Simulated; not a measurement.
### Alpha-Al2Se3 ferroelectric layer monolayer in a perpendicular field

The cell holds 5 atoms: 3 Se and 2 Al. Its edges and angles: a = 3.742 Å, b = 3.742 Å, c = 24.255 Å, α = 90.0°, β = 90.0°, γ = 120.0°. Vacuum lies along c.

```xyz
5
Lattice="3.7424 0.0000 0.0000 -1.8712 3.2410 0.0000 0.0000 0.0000 24.2548" Properties=species:S:1:pos:R:3
Se    0.0000    0.0000    9.0000
Al    0.0000    2.1607   10.1419
Se    0.0000    2.1607   12.4537
Al    1.8712    1.0803   14.0238
Se    0.0000    0.0000   15.2548
```

```
method                                     : plane-wave DFT, PBE-D3(BJ), built-in PAW (and 1 further level or step)
program                                    : unnamed code
settings of one run                        : cutoff 420 eV, 12×12×1 k-mesh, smearing width 0.02585 eV, 1 layers, stack alpha-Al2Se3 ferroelectric layer monolayer
cost                                       : 4 runs, 1.9 min in all on 2 threads of Intel Xeon 6975P-C (Granite Rapids), shared host (the runs of this entry)
notes                                      : The program’s warnings: xc potential rough in thin density. Semilocal functionals give gaps that are too small, and excitons are not included. Spin-orbit coupling is left out.
gap without field                          : 1.63 eV
ionisation energy, upper face              : 6.42 eV
electron affinity, upper face              : 4.79 eV
step between the vacuum levels             : 1.79 eV
equivalent conductor thickness, atoms held : 8.00 Å
```

The induced dipole equals that of a perfect conductor 8.00 Å thick, while the outer atoms lie 6.25 Å apart; an out-of-plane ε follows only once a thickness t is chosen, by 1 − 1/ε = 8.00 Å / t. The two faces differ: the vacuum level above lies 1.79 eV higher than the one below.

[Logs are printed without paths, hosts, clocks, repeated set-up lines and the standing remarks that a program may print on its own settings, such as how far it seeks lower states.]

[Hosts, paths, dates, database ids (printed as entryN), source tags and the programs' standing remarks are cut or masked in the printed files.]

[Maps of the electrostatic potential energy from the program leave out the sawtooth potential of an applied field or a dipole correction, so their vacuum need not be flat; planar profiles and work functions include it.]
